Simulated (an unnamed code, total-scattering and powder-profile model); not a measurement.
**Cell from a noisy scan: Ca3RuS4**

Simulated profile: kinematic lines, pseudo-Voigt shape with a Gaussian part from the instrument and a Lorentzian part 0.9λ/(D cos θ) + 4ε tan θ from the sample; no absorption or asymmetry.

Set-up: Cu Kα1+Kα2 X-rays, λ = 1.5406 Å (Kα1); 5° to 55° in steps of 0.02°; instrument width H² = U tan²θ + V tan θ + W with U = 0.00971, V = -0.00585, W = 0.003 deg²; strongest peak 3000 counts, Poisson noise, background 2 % of it at low angle. The phase is pure Ca3RuS4. A made-up structure: cell and coordinates come from a PBE relaxation of a made-up starting structure. Peaks picked from the smoothed scan:

```
2θ (°)  height  FWHM (°)
11.621    42.2     0.243
15.995    10.7     0.231
19.823    17.6     0.260
22.834     4.9     0.209
23.381     5.5     0.306
25.649     2.4     0.268
28.013    13.4     0.168
28.437    14.4     0.340
30.402     5.6     0.249
32.345    60.3     0.200
32.899   100.0     0.327
34.455     6.2     0.239
36.722     3.7     0.266
40.294     2.5     0.692
42.528     5.3     0.345
46.773    61.9     0.434
47.764    13.6     0.250
51.094     2.8     0.473
54.347     4.8     0.214
```

Picked widths are read at half the prominence, so those of peaks with close neighbours or at the end of the range are artefacts. Each line has a Kα2 partner, which isn't picked apart here.

Q: What cell do the peaks give, and how far can it be trusted?

On orthorhombic axes (1/d² = h²/a² + k²/b² + l²/c²) the peaks free of neighbours at other d are 11.621° = 001, 15.995° = 010, 19.823° = 011, 25.649° = 101, 30.402° = 111, 34.455° = 021, 36.722° = 112. Least squares on the picked positions gives a = 3.8975 Å, b = 5.5341 Å, c = 7.6183 Å, r.m.s. 0.0131° in 2θ. The other picked peaks are weak, overlap or lie at the end of the range, and are left out of the fit.

The simulation used a = 3.8955 Å, b = 5.5365 Å, c = 7.6132 Å in Pmmm, with crystallites of 40 nm and microstrain 0.001; 31 lines above 0.2 % of the strongest lie in the range and 19 maxima were picked. The fitted edges miss the true ones by up to 0.0051 Å.

In the true structure no condition holds for general hkl: the lattice is primitive. The space group sets no further condition on zones or rows. Absences alone leave P222, P2mm, Pm2m, Pmm2 and Pmmm; intensities must choose among them.

Measured cost: 22 s on 4 threads of Intel Xeon Platinum 8375C at 2.90GHz (Ice Lake), shared host (unnamed code, cell relaxation, PBE, Ca3RuS4, 8 atoms, k-mesh 7×5×4, cutoff 420 eV).

[Logs are printed without paths, hosts, clocks, repeated set-up lines and the standing remarks that a program may print on its own settings, such as how far it seeks lower states.]

[A formula made up here can match a known compound.]
